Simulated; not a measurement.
## From PBE to G0W0: WS2/WSe2 (heterobilayer)

How far does one-shot GW move the PBE gap of WS2/WSe2 (heterobilayer)?

Main program and level: unnamed code; PBE, then G0W0 on it, plane waves, PAW.

This is a report of a sequence of runs, with most program output left out.

## Step 1: The structure

The cell holds 6 atoms: 2 W, 2 S and 2 Se. Cell: a = 3.252 Å, b = 3.252 Å, c = 46.300 Å, α = 90.0°, β = 90.0°, γ = 120.0°. Regions: layer 1 (WS2), 3 atoms (1 W and 2 S); layer 2 (WSe2), 3 atoms (1 W and 2 Se). Vacuum lies along c.

The start is a generated structure, not a measured one. At the settings of the band run the largest force is still 0.13 eV/Å. Spin-orbit coupling is left out unless a step names it. The default PAW set here is soft_1. Its files were made with PBE. The Coulomb interaction is cut off across the vacuum.

## Step 2: Relaxing the structure

A relaxation at this level of theory: leftover forces would pass straight into the levels.

This step: DFT, PBE-D3(BJ), plane waves, PAW.

input.yaml

```yaml
crystal:
  lattice:
    - [3.2525, 0.0, 0.0]
    - [-1.62625, 2.8167476258, 0.0]
    - [0.0, 0.0, 46.3]
  atoms:
    - { symbol: W, position: [0.3333333333, 0.6666666667, 0.4309935205] }
    - { symbol: S, position: [0.6666666667, 0.3333333333, 0.4649028078] }
    - { symbol: S, position: [0.6666666667, 0.3333333333, 0.3970842333] }
    - { symbol: W, position: [0.6666666667, 0.3333333333, 0.5668466523] }
    - { symbol: Se, position: [0.3333333333, 0.6666666667, 0.6029157667] }
    - { symbol: Se, position: [0.3333333333, 0.6666666667, 0.5307775378] }
  periodic: [true, true, false]
kpoints:
  mp_grid: { grid: [9, 9, 1] }
hamiltonian:
  xc: pbe
  dispersion: d3bj
  pseudopotentials: { kind: paw, paw: { folder: "./paw" } }
scf:
  occupations: { method: fermi_dirac, width: 0.02 }
relax:
  f_tol: 0.01
  max_steps: 100
  cell: {}
```

Command:

```bash
dft run input.yaml --threads 3 --pin off --max-ram 92160MiB --backend cuda --events-out ev --progress --plain --runs-dir out --devices 1 --max-vram 13GiB
```

The job ended after 32 s (1 × NVIDIA H100 80GB HBM3 (shared by 6 runs) with 3 threads of AMD EPYC 7R13 (Zen 3), shared host; peak memory 1.1 GiB).

Step by step:

```csv
step,energy less that of the first step (eV),largest force component (eV/Å),volume (Å³)
1,0.0000,0.4994,424.18
2,0.0127,0.8027,406.73
3,-0.0443,0.1468,414.55
4,-0.0494,0.0653,415.11
5,-0.0500,0.0090,414.89
6,-0.0501,0.0012,414.97
7*,-0.0494,0.0014,414.97
```

Relaxation steps marked * repeat the geometry before them on a plane-wave basis chosen anew for their cell, so energy and pressure can jump there. Relaxation step 2 was tried and not accepted.

The run keeps the 6 symmetry operations that it works with, so distortions that break them were not tested.

| cell as run | before | after | change |
| --- | --- | --- | --- |
| a (Å) | 3.252 | 3.217 | -1.1 % |
| b (Å) | 3.252 | 3.217 | -1.1 % |

The atoms that moved most (Å, along periodic axes as changes of fractional coordinates times the final cell, across vacuum about the mean position):

```
atom     dx     dy      dz  length
 Se6  0.000  0.000  -0.063   0.063
  S3  0.000  0.000   0.038   0.038
  W1  0.000  0.000   0.024   0.024
  W4  0.000  0.000  -0.023   0.023
 Se5  0.000  0.000   0.017   0.017
  S2  0.000  0.000   0.008   0.008
```

The relaxed structure:

```xyz
6
Lattice="3.2170 0.0000 0.0000 -1.6085 2.7860 0.0000 0.0000 0.0000 46.3000" Properties=species:S:1:pos:R:3
W     0.0000    1.8573   19.9786
S     1.6085    0.9287   21.5326
S     1.6085    0.9287   18.4232
W     1.6085    0.9287   26.2215
Se    0.0000    1.8573   27.9316
Se    0.0000    1.8573   24.5124
```

## Step 3: The PBE band structure

Levels along a band path, at the cheap level, show where the edges lie and whether the meshes to come will hold them.

This step: DFT, PBE, plane waves, PAW.

The cell differs from the one that the last finished run ended in (c 46.300 → 42.200 Å).

input.yaml

```yaml
crystal:
  lattice:
    - [3.2170112276, 0.0, 0.0]
    - [-1.6085056138, 2.7860134473, 0.0]
    - [0.0, 0.0, 42.2]
  atoms:
    - { symbol: W, position: [0.3333333333, 0.6666666667, 0.4241978295] }
    - { symbol: S, position: [0.6666666667, 0.3333333333, 0.4610241516] }
    - { symbol: S, position: [0.6666666667, 0.3333333333, 0.3873417109] }
    - { symbol: W, position: [0.6666666667, 0.3333333333, 0.5721357674] }
    - { symbol: Se, position: [0.3333333333, 0.6666666667, 0.6126582891] }
    - { symbol: Se, position: [0.3333333333, 0.6666666667, 0.5316346086] }
  periodic: [true, true, false]
kpoints:
  mp_grid: { grid: [9, 9, 1] }
  band_path:
    path:
      - [0, 0, 0]
      - [0.5, 0, 0]
      - [0.3333333333333, 0.3333333333333, 0]
      - [0, 0, 0]
    npoints: 10
hamiltonian:
  xc: pbe
  pseudopotentials: { kind: paw, paw: { folder: "./paw" } }
scf:
  occupations: { method: fermi_dirac, width: 0.02 }
  n_extra_bands: 6
output:
  eigenvalues: true
  forces: true
  stress: true
  write_density: true
  write_potential: true
  elf: true
  volumetric_format: npy
```

Elapsed: 16 s, on 1 × NVIDIA H100 80GB HBM3 (shared by 6 runs) with 3 threads; peak memory 1.1 GiB.

This step gave:

```
filled bands                    : 36
gap                             : 0.9786 eV
valence top at                  : K
conduction bottom at            : K
least direct gap                : 0.9786 eV
cell height                     : 42.2 Å
thickness between outer atoms   : 9.508 Å
ionisation potential (top face) : 4.991 eV
electron affinity (top face)    : 4.012 eV
```

The gap is direct, at (0.333, 0.333, 0.000).

Electronic bands along the path, in eV, zero at the top of the highest nominally filled band:

```csv
point,band 33,band 34,band 35,band 36,band 37,band 38,band 39,band 40
Γ,-0.96,-0.96,-0.81,-0.07,2.11,2.11,2.31,2.31
halfway,-1.75,-1.46,-1.31,-1.08,1.59,1.80,2.03,2.47
M,-2.07,-1.58,-1.09,-0.68,2.02,2.48,2.78,2.92
halfway,-2.68,-2.34,-1.15,-0.36,1.70,2.45,2.72,2.94
K,-2.88,-2.53,-0.71,0.00,0.98,1.98,2.32,3.00
halfway,-1.91,-1.52,-1.36,-0.77,1.24,1.70,2.08,2.28
Γ,-0.96,-0.96,-0.81,-0.07,2.11,2.11,2.31,2.31
```

Electrostatic potential energy in the ca plane at fractional y = 0.333, with atoms of S and W within 0.2 Å of it. With pseudopotentials it is smooth inside the atoms' cores, unlike the true potential.

Ten even steps from '0' (-49 eV) to '9' (0 eV), each cell a mean:
```
99999999754688887545899999888632368889999999
99999997300278885000589999997200037999999999
99999997111068884020389999986100027999999999
99999998300378885101589999987300037899999999
99999999755787777656899999888643468889999999
99999999998876568889999998778887888778999999
99999999999875467899999987668888888667999999
99999999988876678889999998778887888778999999
```
Columns run along c (16.0 Å, from fractional 0.31 to 0.69 of the cell; values clipped at the 3rd and 97th percentile), rows up along a (3.2 Å). Atoms in or near the plane, at fractional coordinates: S at (0.46, 0.67), S at (0.39, 0.67), W at (0.57, 0.67).

ELF in the ca plane at fractional y = 0.333, with atoms of S and W within 0.2 Å of it. It is the smooth field of the valence electrons, not physical close to the nuclei.

Ten even steps from '0' (0.00) to '9' (0.94), each cell a mean:
```
00002478888852237888861024554245424554310000
00014799943773247536993001232565642321000000
00025899810563247204994000122652562210000000
00014799954763247647983001332466642332100000
00001468888752236888851134554244324555421000
00000012445422322454310367776422246777653100
00000000112113321221000477776533356777764100
00000023455422223555310267776422246777652100
```
Columns run along c (16.0 Å, from fractional 0.31 to 0.69 of the cell), rows up along a (3.2 Å). Atoms in or near the plane, at fractional coordinates: S at (0.46, 0.67), S at (0.39, 0.67), W at (0.57, 0.67).

## Step 4: One-shot GW

G0W0 replaces the xc potential by the self-energy, built once from these orbitals. Only a window of levels is corrected, while the sums run over the empty bands that the input names.

This step: G0W0 on PBE, plane waves, PAW.

input.yaml, the sections that differ from step 3:

```yaml
kpoints:
  mp_grid: { grid: [9, 9, 1] }
scf:
  occupations: { method: fixed }
  convergence: { dr2_threshold: 1.0e-10 }
gw:
  n_empty_bands: 733
  ecut_chi: 90.0
  qp_bands: [v2, c2]
  qp_kpoints: band_edges
  screening: { model: contour_deformation }
# crystal, hamiltonian: as in step 3
# output: removed
```

The job ended after 2.3 min (1 × NVIDIA H100 80GB HBM3 (shared by 6 runs) with 3 threads; peak memory 3.8 GiB; 2.7 min of CPU time).

Numbers from this step:

* bands summed: 769
* plane waves in the screening matrix: 791
* q-points in the mesh: 81
* G0W0 gap on the mesh: 1.645 eV
* k of the valence top: 0.3333, 0.3333, 0
* k of the conduction bottom: 0.3333, 0.3333, 0
* starting gap on the mesh: 0.9788 eV
* Z at the valence top: 0.7455
* Z at the conduction bottom: 0.7423
* least direct G0W0 gap on the computed points: 1.645 eV

The gap on the mesh goes from 0.98 eV to 1.65 eV, a correction of +0.67 eV. Between the two edge states, bare exchange in place of the xc potential would open the gap by 4.60 eV, and correlation takes back 3.93 eV.

Limits: finite bands, cutoff and mesh; coarse mesh for a sheet; no spin-orbit coupling. v1 is the top filled band, c1 the lowest empty one. Levels before and after the correction, in eV, zero at the valence-band top of each column:

```csv
,conduction bottom,valence top
Kohn-Sham,0.98,0.00
G0W0,1.65,0.00
```

|  | level | occupation | energy (eV) |
| --- | --- | --- | --- |
| Kohn-Sham | (0.333 0.333 0) v2 | 2 | -0.714 |
| Kohn-Sham | (0.333 0.333 0) v1 | 2 | 0.000 |
| Kohn-Sham | (0.333 0.333 0) c1 | 0 | 0.979 |
| Kohn-Sham | (0.333 0.333 0) c2 | 0 | 1.979 |
| G0W0 | (0.333 0.333 0) v2 | 2 | -0.683 |
| G0W0 | (0.333 0.333 0) v1 | 2 | 0.000 |
| G0W0 | (0.333 0.333 0) c1 | 0 | 1.645 |
| G0W0 | (0.333 0.333 0) c2 | 0 | 2.619 |

How the two edges are built up, in eV (the quasiparticle level is the starting level plus Σx plus Σc less Vxc):

```
 run               edge  start      Σx     Σc     Vxc     Z     QP
G0W0        valence top  -5.04  -18.35   0.45  -17.68  0.75  -5.26
G0W0  conduction bottom  -4.06  -15.78  -3.48  -19.71  0.74  -3.61
```

## Step 5: Spin-orbit coupling

Spin-orbit coupling can split or shift the edges; a non-collinear run measures by how much.

This step: DFT, PBE with spin-orbit coupling, plane waves, PAW.

Changes to input.yaml since step 4:

```diff
@@ -15,13 +15,17 @@
   mp_grid: { grid: [9, 9, 1] }
+  band_path:
+    path: [[0.0, 0.0, 0.0], [0.5, 0.0, 0.0], [0.3333333333, 0.3333333333, 0.0]]
+    npoints: 1
 hamiltonian:
   xc: pbe
-  pseudopotentials: { kind: paw, paw: { folder: "./paw" } }
+  pseudopotentials: { kind: paw_fr, paw: { folder: "./paw" } }
 scf:
-  occupations: { method: fixed }
-  convergence: { dr2_threshold: 1.0e-10 }
-gw:
-  n_empty_bands: 733
-  ecut_chi: 90.0
-  qp_bands: [v2, c2]
-  qp_kpoints: band_edges
-  screening: { model: contour_deformation }
+  occupations: { method: fermi_dirac, width: 0.02 }
+  n_extra_bands: 12
+magnetization:
+  noncollinear: true
+  spin_orbit: true
+output:
+  eigenvalues: true
+  forces: true
+  stress: true
```

The job ended after 22 s (1 × NVIDIA H100 80GB HBM3 (shared by 6 runs) with 3 threads; peak memory 1.2 GiB).

This step gave:

```
gap                             : 0.7357 eV
valence top at                  : K
conduction bottom at            : K
least direct gap                : 0.7357 eV
cell height                     : 42.2 Å
thickness between outer atoms   : 9.508 Å
ionisation potential (top face) : 4.770 eV
electron affinity (top face)    : 4.034 eV
```

The gap stands −0.24 eV against PBE.

With spin-orbit coupling the PBE gap goes from 0.979 eV to 0.736 eV, a change of −0.243 eV, read at the same corners and edge points and on the mesh. Added to the G0W0 gap, 1.645 eV, it gives 1.402 eV.

## Step 6: Outcome

- PBE gap: 0.98 eV, direct
- G0W0 gap on the mesh: 1.65 eV, from k = (0.333, 0.333, 0.000) to k = (0.333, 0.333, 0.000)
- with the spin-orbit change: 1.40 eV
- GW settings: 9×9×1 mesh, 733 empty bands, screening to 90 eV
- known limits: not at the basis limit; coarse mesh for a sheet

In words: The correction moves the gap on the mesh from 0.98 eV to 1.65 eV (+0.67 eV): the valence edge shifts by −0.22 eV and the conduction edge by +0.45 eV on the run's own scale; in a sheet such absolute shifts are far from their band limit. Z is 0.75 and 0.74 at the edges, as usual for well-defined quasiparticles. The GW step took 2.3 min, about 8.5 times the 16 s of the PBE step. The run is at finite bands, cutoff and mesh; with a second rung (339 bands and 50 eV gave 1.66 eV, 769 bands and 90 eV 1.65 eV), a line in one over the bands estimates the limit at 1.63 eV on this mesh. The mesh in the plane is coarse for a sheet; gap and any exciton binding can still move on denser ones.

[Paths, hosts, dates, memory and timing lines, banners, echoed tables and standing remarks are left out of the program output.]

[Logs are printed without paths, hosts, clocks, repeated set-up lines and the standing remarks that a program may print on its own settings, such as how far it seeks lower states.]

[Runs of the session that timed out or met a known fault of the program may be left out.]

[Cells called generated may have been cut or substituted from an entry of the Crystallography Open Database or the Materials Project.]

[Hosts, paths, dates, database ids (printed as entryN), source tags and the programs' standing remarks are cut or masked in the printed files.]
